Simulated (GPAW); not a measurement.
# carbon nanotube (4, 4); one C replaced by P: current against bias, fitted and tested on a withheld row

System: carbon nanotube (4, 4); one C replaced by P, 191 C and 1 P in the cell. Cell as run: a = 13.424, b = 13.424, c = 29.514 Å, angles 90.0, 90.0, 90.0°, 192 atoms. From the study “Ballistic transport through a carbon nanotube (4, 4); one C replaced by P, cheap and dear”.

Method: GPAW LCAO, PAW setups; Landauer transmission from Green's functions with principal layers (ASE), zero bias; GPAW LCAO, PAW setups; Landauer transmission from Green's functions with principal layers (ASE), zero bias (GPAW 26.7.0). Settings shared by all rows: szp(dzp) basis, PBE, grid spacing 0.2 Å, smearing width 0.1 eV, energies (-2, 2, 0.05) eV, broadening 0.0001 eV, 1×1×3 SCF mesh, 15 k-points along the leads, period 7.37854 Å, temperature 500 K, repeats 2. The geometry was built from estimated bond lengths and not relaxed, so the numbers describe this model structure. The run had no spin polarisation, so a magnetic state, which chains and small molecules with open shells often have, wasn't tested. The currents use the zero-bias T(E) throughout, which holds only while the bias is small against the distance to the nearest feature.

Current through one cell, from the zero-bias transmission. not self-consistent under bias; the bias window is split evenly.

The table, with one value held back:

| bias (V) | current (μA) |
| --- | --- |
| 0.1 | 14.9 |
| 0.2 | 29.8 |
| 0.5 | 74.4 |
| 1 | ? |
| 1.5 | 206.5 |
| 2 | 276.8 |

**Question.** What current should the row at bias = 1 V hold? Fit a suitable law to the other rows.

**Law.** With a transmission fixed at zero bias and a window split evenly, the current is odd in the bias: the first term is the conductance and the next ones follow the change of the transmission across the window. In symbols, I = c1 V + c3 V³ + c5 V⁵, with current in μA.

**Fit.** Least squares on 5 rows gives c1 = 150.698, c3 = -9.2769 and c5 = 1.5505.

```csv
bias (V),computed,fit,computed − fit
0.1,14.9,15.06,-0.16
0.2,29.8,30.07,-0.27
0.5,74.4,74.24,0.16
1.5,206.5,206.51,-0.01
2,276.8,276.80,0.00
```

In this fit the linear term is a conductance of 1.94 G₀ (G₀ = 77.48 μS).

**Prediction.** At bias = 1 V the law predicts 142.97 μA. The computed value is 145.4 μA, 2.43 above the prediction (1.7 % of it). The row lies between fitted rows, so this is an interpolation. The miss is 15 times the rms residual of the fit, 0.16.

Run time: 43 min on 1 thread of Arm Neoverse V1, shared host (GPAW, transmission, PBE, LCAO, PC191, 192 atoms, k-mesh 1×1×3, basis szp(dzp), transverse mesh 1×1).

[Logs are printed without paths, hosts, clocks, repeated set-up lines and the standing remarks that a program may print on its own settings, such as how far it seeks lower states.]

[Hosts, paths, dates, database ids (printed as entryN), source tags and the programs' standing remarks are cut or masked in the printed files.]
